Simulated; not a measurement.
# Barriers and T(E) in SiC/AlN/HfN, part 3 of 3

Is SiC/AlN/HfN a contact for electrons or for holes? The semiconductor is SiC zinc blende(111), undoped, with its far face capped by hydrogen, and the metal is HfN rock salt(111), with AlN wurtzite(0001) between them (whole bilayers). After relaxation the nearest pair at the metal is Hf–Al at 3.00 Å, at a slant. The common net has a side of 3.097 Å, which strains the semiconductor by +0.0 %, the layer between by -1.1 % and the metal by -3.3 %, against typed lattice constants near PBE's. The first steps treat the bulk crystals alone.

PBE DFT, plane waves, PAW files (the session's first sound run).

So far, transmission at the Fermi level (a spin, zone mean): step 5 (T(E) from the semiconductor into the metal, atomic planes …) 1.1e-4; step 6 (36 atoms, atomic planes in the barrier 8, gap between the …) 2.0e-5; step 7 (40 atoms, atomic planes in the barrier 12, gap between the …) 6.8e-7. Also channels of the lower lead: step 5 0.0278.

**9. The first cell with another functional, cutoff 500 eV**

This step: r2SCAN DFT, plane waves, PAW files; ballistic transmission by layer matching between semi-infinite leads.

System of this step: SiC/AlN/HfN. The cell holds 32 atoms: 7 C, 7 Si, 8 N, 2 Al, 7 Hf and 1 H. Its edges and angles: a = 3.097 Å, b = 3.097 Å, c = 54.614 Å, α = 90.0°, β = 90.0°, γ = 120.0°. Regions: left electrode, 14 atoms (7 C and 7 Si); barrier, 4 atoms (2 N and 2 Al); right electrode, 13 atoms (7 Hf and 6 N). Vacuum lies along c.

r2SCAN opens the gap somewhat, so the first cell is run again with it to see how the barriers share the change.

Input file input.yaml:

```yaml
crystal:
  lattice:
    - [3.097, 0.0, 0.0]
    - [-1.5485, 2.6820806755, 0.0]
    - [0.0, 0.0, 54.6141895754]
  atoms:
    - { symbol: C, position: [0.66666667, 0.33333333, 0.1483131044] }
    - { symbol: Si, position: [0.0, 0.0, 0.1598871905] }
    - { symbol: C, position: [0.0, 0.0, 0.1946137536] }
    - { symbol: Si, position: [0.33333333, 0.66666667, 0.2061878397] }
    - { symbol: C, position: [0.33333333, 0.66666667, 0.2409144027] }
    - { symbol: Si, position: [0.66666667, 0.33333333, 0.2524884889] }
    - { symbol: C, position: [0.66666667, 0.33333333, 0.2872150519] }
    - { symbol: Si, position: [0.0, 0.0, 0.298789138] }
    - { symbol: C, position: [0.0, 0.0, 0.333515701] }
    - { symbol: Si, position: [0.33333333, 0.66666667, 0.3450897872] }
    - { symbol: C, position: [0.33333333, 0.66666667, 0.3798163502] }
    - { symbol: Si, position: [0.66666667, 0.33333333, 0.3913904364] }
    - { symbol: C, position: [0.66666667, 0.33333333, 0.4264298143] }
    - { symbol: Si, position: [0.0, 0.0, 0.4370766167] }
    - { symbol: "N", position: [0.0, 0.0, 0.4703587848] }
    - { symbol: Al, position: [0.33333333, 0.66666667, 0.4826067839] }
    - { symbol: "N", position: [0.33333333, 0.66666667, 0.5168658734] }
    - { symbol: Al, position: [0.0, 0.0, 0.5295757759] }
    - { symbol: Hf, position: [0.33333333, 0.66666667, 0.5736799209] }
    - { symbol: "N", position: [0.66666667, 0.33333333, 0.5988841669] }
    - { symbol: Hf, position: [0.0, 0.0, 0.6232520732] }
    - { symbol: "N", position: [0.33333333, 0.66666667, 0.6481096841] }
    - { symbol: Hf, position: [0.66666667, 0.33333333, 0.6729672949] }
    - { symbol: "N", position: [0.0, 0.0, 0.6978249057] }
    - { symbol: Hf, position: [0.33333333, 0.66666667, 0.7226825165] }
    - { symbol: "N", position: [0.66666667, 0.33333333, 0.7475401273] }
    - { symbol: Hf, position: [0.0, 0.0, 0.7723977381] }
    - { symbol: "N", position: [0.33333333, 0.66666667, 0.7972553489] }
    - { symbol: Hf, position: [0.66666667, 0.33333333, 0.8221129598] }
    - { symbol: "N", position: [0.0, 0.0, 0.8469705706] }
    - { symbol: Hf, position: [0.33333333, 0.66666667, 0.8718281814] }
    - { symbol: H, position: [0.66666667, 0.33333333, 0.1281718186] }
kpoints:
  mp_grid: { grid: [12, 12, 1] }
scf:
  occupations: { method: fermi_dirac, width: 0.1 }
  max_iter: 150
hamiltonian:
  xc: r2scan
efield:
  axis: 3
  dipole_correction: true
output:
  transmission:
    kmesh: [18, 18]
    e_range: [-2.5, 2.5]
    de: 0.05
    leads: [[5, 7], [24, 26]]
  dos: { projected: true, e_range: [-6, 5], de: 0.05 }
  write_potential: true
  write_density: true
  volumetric_format: npy
```

Command:

```sh
dft run input.yaml --threads 4 --pin off --max-ram 16384MiB --backend cpu --events-out ev --progress --plain --runs-dir out
```

It took 5.2 min on 4 threads of Arm Neoverse V1, shared host; peak memory 4.2 GiB.

Numbers from this step:

| Quantity | Value |
| --- | --- |
| free energy | -120572.9465 eV |
| Fermi energy | 12.09 eV |
| transmission at the Fermi level (a spin, zone mean) | 8.45e-5 |
| potential step in the lower lead | 134.3 meV |
| potential step in the upper lead | 29.7 meV |

One spin. Table of transmission, zone mean by energy, zero at the Fermi level:

energy (eV), transmission, zone mean and a bar:
```
    -2.50      0.000 
    -2.35      0.000 
    -2.25      0.000 
    -2.10      0.000 
    -1.95      0.000 
    -1.80      0.000 
    -1.70      0.000 
    -1.55      0.000 
    -1.40      0.000 
    -1.30      0.000 
    -1.15      0.000 
    -1.00      0.000 
    -0.90      0.000 
    -0.75      0.000 
    -0.60      0.000 
    -0.45      0.000 
    -0.35      0.000 
    -0.20      0.000 
    -0.05      0.000 
     0.00      0.000 
     0.05      0.000 
     0.20      0.000 
     0.35      0.001 
     0.45      0.001 
     0.60      0.002 
     0.75      0.004 #
     0.90      0.009 #
     1.00      0.015 ##
     1.15      0.026 ####
     1.30      0.044 #######
     1.40      0.052 ########
     1.55      0.069 ###########
     1.70      0.078 #############
     1.80      0.077 ############
     1.95      0.083 #############
     2.10      0.086 ##############
     2.15      0.116 ##################
     2.25      0.092 ###############
     2.35      0.117 ###################
     2.50      0.188 ##############################
```

One spin. Open channels, zone mean against energy, zero at the Fermi level:

```tsv
energy (eV)	lower lead	upper lead
-2.400	0.435	0.324
-2.200	0.287	0.417
-2.000	0.120	0.417
-1.800	0	0.528
-1.600	0	0.620
-1.400	0	0.694
-1.200	0	0.698
-1.000	0	0.901
-0.800	0	0.957
-0.600	0	1.07
-0.400	0	1.07
-0.200	0	1.09
0.000	0.0278	1.19
0.200	0.0648	1.31
0.400	0.120	1.5
0.600	0.176	1.5
0.800	0.213	1.56
1.000	0.306	1.59
1.200	0.306	1.61
1.400	0.361	1.54
1.600	0.472	1.63
1.800	0.528	1.70
2.000	0.602	1.65
2.200	0.639	1.76
2.400	0.769	1.90
```

Transmission over k1 and k2. At 0.0000 eV from the Fermi level.

Ten even steps from '0' (0.00 × 1e-3) to '9' (3.51 × 1e-3):
```
090000000900000000
000000000000000000
000000000000000000
000000000000000000
000000000000000000
000000000000000000
000000000000000000
000000000000000000
590000000000000009
000000000000000000
000000000000000000
000000000000000000
000000000000000000
000000000000000000
000000000000000000
000000000000000000
000000000900000009
500000000500000000
```
Columns: k1 (b1) from -0.5 to 0.444; rows upwards: k2 (b2) from -0.5 to 0.444.

Projected DOS an atom over height of the atomic layer and energy from the Fermi level. Layers: H C Si C Si C Si C Si C Si C Si C Si N Al N Al Hf N Hf N Hf N Hf N Hf N Hf N Hf; projections on atoms miss part of the total, and the computed bands can run out at the top of the range; a column is the mean of 2 neighbouring layers, the last of those left over.

Values in states/eV, 22 rows by 16 columns, each cell a mean:
```
0.14 0.21 0.17 0.17 0.19 0.19 0.17 0.14 0.11 0.44 0.79 0.73 0.75 0.70 0.81 0.40
0.18 0.31 0.26 0.28 0.26 0.28 0.28 0.20 0.17 0.45 0.74 0.80 0.90 0.84 0.80 1.09
0.20 0.30 0.33 0.30 0.28 0.26 0.36 0.41 0.37 0.82 0.69 0.63 0.58 0.63 0.67 0.65
0.15 0.22 0.25 0.30 0.33 0.32 0.29 0.27 0.29 0.75 0.66 0.69 0.71 0.72 0.67 0.68
0.13 0.14 0.15 0.13 0.14 0.19 0.26 0.30 0.26 0.54 0.53 0.54 0.57 0.52 0.55 0.75
0.05 0.10 0.14 0.15 0.15 0.13 0.14 0.16 0.15 0.47 0.56 0.46 0.40 0.42 0.48 0.59
0.02 0.07 0.10 0.07 0.10 0.16 0.18 0.20 0.13 0.50 0.41 0.33 0.37 0.42 0.43 0.43
0.01 0.05 0.08 0.08 0.08 0.07 0.06 0.08 0.10 0.49 0.36 0.42 0.37 0.32 0.41 0.38
0.00 0.02 0.04 0.06 0.06 0.07 0.09 0.10 0.07 0.31 0.34 0.29 0.32 0.31 0.29 0.37
0.00 0.00 0.01 0.01 0.02 0.03 0.05 0.05 0.04 0.25 0.30 0.24 0.30 0.29 0.20 0.77
0.00 0.00 0.00 0.01 0.01 0.02 0.03 0.03 0.04 0.28 0.18 0.31 0.23 0.29 0.18 0.77
0.00 0.00 0.00 0.00 0.00 0.00 0.00 0.00 0.02 0.27 0.15 0.25 0.22 0.26 0.21 0.62
0.00 0.00 0.00 0.00 0.00 0.00 0.00 0.00 0.03 0.44 0.17 0.16 0.20 0.12 0.13 0.31
0.06 0.03 0.01 0.01 0.00 0.00 0.00 0.00 0.04 0.37 0.14 0.12 0.14 0.12 0.24 0.49
0.19 0.16 0.18 0.17 0.12 0.05 0.01 0.01 0.11 0.72 0.13 0.07 0.07 0.11 0.15 0.18
0.26 0.32 0.36 0.36 0.30 0.19 0.06 0.03 0.20 0.51 0.22 0.11 0.08 0.09 0.09 0.06
0.33 0.52 0.55 0.52 0.49 0.40 0.18 0.05 0.09 0.03 0.02 0.03 0.03 0.03 0.02 0.01
0.32 0.56 0.50 0.45 0.54 0.54 0.40 0.14 0.42 0.06 0.06 0.09 0.10 0.09 0.08 0.05
0.32 0.64 0.47 0.56 0.50 0.58 0.58 0.26 0.61 0.13 0.18 0.24 0.24 0.23 0.24 0.21
0.30 0.56 0.50 0.53 0.52 0.49 0.56 0.41 0.50 0.22 0.54 0.52 0.54 0.55 0.49 0.60
0.30 0.46 0.52 0.49 0.53 0.51 0.60 0.71 0.70 0.31 0.87 0.69 0.74 0.69 0.74 0.91
0.34 0.36 0.40 0.35 0.37 0.46 0.45 0.69 0.65 0.36 1.31 1.35 1.30 1.34 1.33 1.08
```
Columns: height of the atomic layer (Å) from 7.55 to 46.9 (not evenly spaced); rows upwards: energy from the Fermi level (eV) from -6 to 5.

The semiconductor's channels close between -1.90 and -0.15 eV. In the worse lead the potential repeats within 134 meV, which the program flags as too much for a lead, so a field runs through the lead, as a polar stacking gives, or the lead is short. At one or more of this run's solves the program warned of density in the dipole ramp over its bound, where dipole, forces and levels can be off.

**10. The same cell, other settings: output.transmission.kmesh = [27, 27]**

This step: PBE DFT, plane waves, PAW files; ballistic transmission by layer matching between semi-infinite leads; changed: output.transmission.kmesh = [27, 27].

It is meant to test whether the mesh across the current is converged. Where the input is shown as a difference, that is against the step before, not the twin.

Changes to input.yaml since step 9:

```diff
@@ -44,3 +44,3 @@
 hamiltonian:
-  xc: r2scan
+  xc: pbe
 efield:
@@ -50,3 +50,3 @@
   transmission:
-    kmesh: [18, 18]
+    kmesh: [27, 27]
     e_range: [-2.5, 2.5]
```

The job ended after 4.9 min (4 threads; peak memory 2.9 GiB; 19 min of CPU time).

Numbers from this step:

```yaml
free_energy: -120446.0135 eV
fermi_energy: 11.96 eV
transmission_at_the_fermi_level_a_spin_zone_mean: 1.26e-4
channels_of_the_lower_lead: 0.04115
channels_of_the_upper_lead: 1.181
potential_step_in_the_lower_lead: 127.5 meV
potential_step_in_the_upper_lead: 28.8 meV
```

One spin. Transmission, zone mean against energy, zero at the Fermi level:

```tsv
energy (eV)	transmission, zone mean
-2.50	0.00174
-2.35	0.00137
-2.25	0.00112
-2.10	4.9e-4
-1.95	5.6e-5
-1.80	1.5e-6
-1.70	0
-1.55	0
-1.40	0
-1.30	0
-1.15	0
-1.00	0
-0.90	0
-0.75	0
-0.60	0
-0.45	0
-0.35	0
-0.20	0
-0.05	3.7e-5
0.00	1.3e-4
0.05	1.7e-4
0.20	4.7e-4
0.35	9.8e-4
0.45	0.00157
0.60	0.00350
0.75	0.00711
0.90	0.0155
1.00	0.0249
1.15	0.0437
1.30	0.0653
1.40	0.0731
1.55	0.0752
1.70	0.0801
1.80	0.0831
1.95	0.0917
2.10	0.106
2.25	0.131
2.35	0.175
2.50	0.201
```

One spin. Open channels, zone mean against energy, zero at the Fermi level:

```tsv
energy (eV)	lower lead	upper lead
-2.400	0.786	0.321
-2.200	0.588	0.362
-2.000	0.416	0.444
-1.800	0.243	0.519
-1.600	0.0700	0.576
-1.400	0	0.667
-1.200	0	0.733
-1.000	0	0.866
-0.800	0	0.948
-0.600	0	1.01
-0.400	0	1.08
-0.200	0	1.12
0.000	0.0412	1.18
0.200	0.0823	1.33
0.400	0.115	1.49
0.600	0.165	1.53
0.800	0.230	1.54
1.000	0.272	1.63
1.200	0.346	1.58
1.400	0.420	1.60
1.600	0.453	1.63
1.800	0.560	1.63
2.000	0.634	1.81
2.200	0.667	1.81
2.400	0.823	2
```

Transmission over k1 and k2. At 0.0000 eV from the Fermi level.

Ten even steps from '_' (0.00 × 1e-3) to '@' (4.54 × 1e-3):
```
%%++____________________++%%==______________________==
++@@______________________@@++________________________
______________________________________________________
______________________________________________________
______________________________________________________
______________________________________________________
______________________________________________________
______________________________________________________
______________________________________________________
______________________________________________________
______________________________________________________
______________________________________________________
++________________________________________________++==
%%@@______________________________________________@@%%
==++________________________________________________++
______________________________________________________
______________________________________________________
______________________________________________________
______________________________________________________
______________________________________________________
______________________________________________________
______________________________________________________
______________________________________________________
______________________________________________________
______________________________________________________
________________________++@@______________________@@++
==______________________==%%++____________________++%%
```
Columns: k1 (b1) from -0.481 to 0.481; rows upwards: k2 (b2) from -0.481 to 0.481.

Projected DOS an atom over height of the atomic layer and energy from the Fermi level. Layers: H C Si C Si C Si C Si C Si C Si C Si N Al N Al Hf N Hf N Hf N Hf N Hf N Hf N Hf; projections on atoms miss part of the total, and the computed bands can run out at the top of the range; a column is the mean of 2 neighbouring layers, the last of those left over.

Ten even steps from '_' (0.00 states/eV) to '@' (1.33 states/eV), each cell a mean:
```
__............____--++++++==++::
................__--++********++
..::::::::::::::::++++==++==++**
..::::::::::::::::**++====++====
__..........::::::====++++++++**
__................--==--::----++
__________........----::::------
__________________==::--::::----
__________________::::::::::::--
__________________::::..::::..**
__________________::..::..::..++
__________________::..........==
__________________--......__..::
..________________++..__....::--
..::::::::..____..==..__________
::--------::..____..____________
::====--====::__::______________
::==--==--====..==____........__
::==--==----==----..------------
::--==--==--==++==::++========++
::::--::::----++++::@@@@@@@@@@@@
::::::::------++--::%%@@@@@@@@**
```
Columns: height of the atomic layer (Å) from 7.55 to 46.9 (not evenly spaced); rows upwards: energy from the Fermi level (eV) from -6 to 5.

The mean transmission between -2.50 and +2.50 eV is 0.0300 against 0.0300 in the twin: no change within 1 %, at 1.4 times the CPU time. At one or more of this run's solves the program warned of density in the dipole ramp over its bound, where dipole, forces and levels can be off.

**11. Results**

```json
{"valence edge of the semiconductor lead against the Fermi level, 4 planes": "-1.55 eV", "conduction edge of the semiconductor lead against the Fermi level, 4 planes": "-0.15 eV", "valence edge of the semiconductor lead against the Fermi level, 8 planes": "-1.55 eV", "conduction edge of the semiconductor lead against the Fermi level, 8 planes": "-0.15 eV", "valence edge of the semiconductor lead against the Fermi level, 12 planes": "-1.55 eV", "conduction edge of the semiconductor lead against the Fermi level, 12 planes": "-0.15 eV", "valence edge of the semiconductor lead against the Fermi level, r2SCAN": "-1.90 eV", "conduction edge of the semiconductor lead against the Fermi level, r2SCAN": "-0.15 eV"}
```

What this shows: The metal's Fermi level lies inside the conduction band of the semiconductor (edges at -1.55 and -0.15 eV), so no Schottky barrier is left for electrons in the semiconductor, and the layer between limits the current. The edges are read from the typed mesh and energy grid, to 0.05 eV at best; the semiconductor's potential still steps by 128 meV a period, so they depend on where the lead is cut. Adding 8 atomic planes to the layer under the metal moves the conduction edge by +0.00 eV, about one grid step or less. r2SCAN moves the edges to -1.90 and -0.15 eV, 1.75 eV apart on the grid against 1.40 eV. The semiconductor is undoped and only a few nanometres thick, with its far face capped by hydrogen. A semilocal functional narrows gaps, and the two barriers add up to the gap, so their sum is too small. No spin-orbit coupling, phonons, disorder or image charges enter; the interfaces are ordered, one cell wide and lattice-matched by strain. Semilocal gaps are too small, which can bring a band edge of the barrier nearer to the Fermi level than it is.

[Logs are printed without paths, hosts, clocks, repeated set-up lines and the standing remarks that a program may print on its own settings, such as how far it seeks lower states.]

[Hosts, paths, dates, database ids (printed as entryN), source tags and the programs' standing remarks are cut or masked in the printed files.]
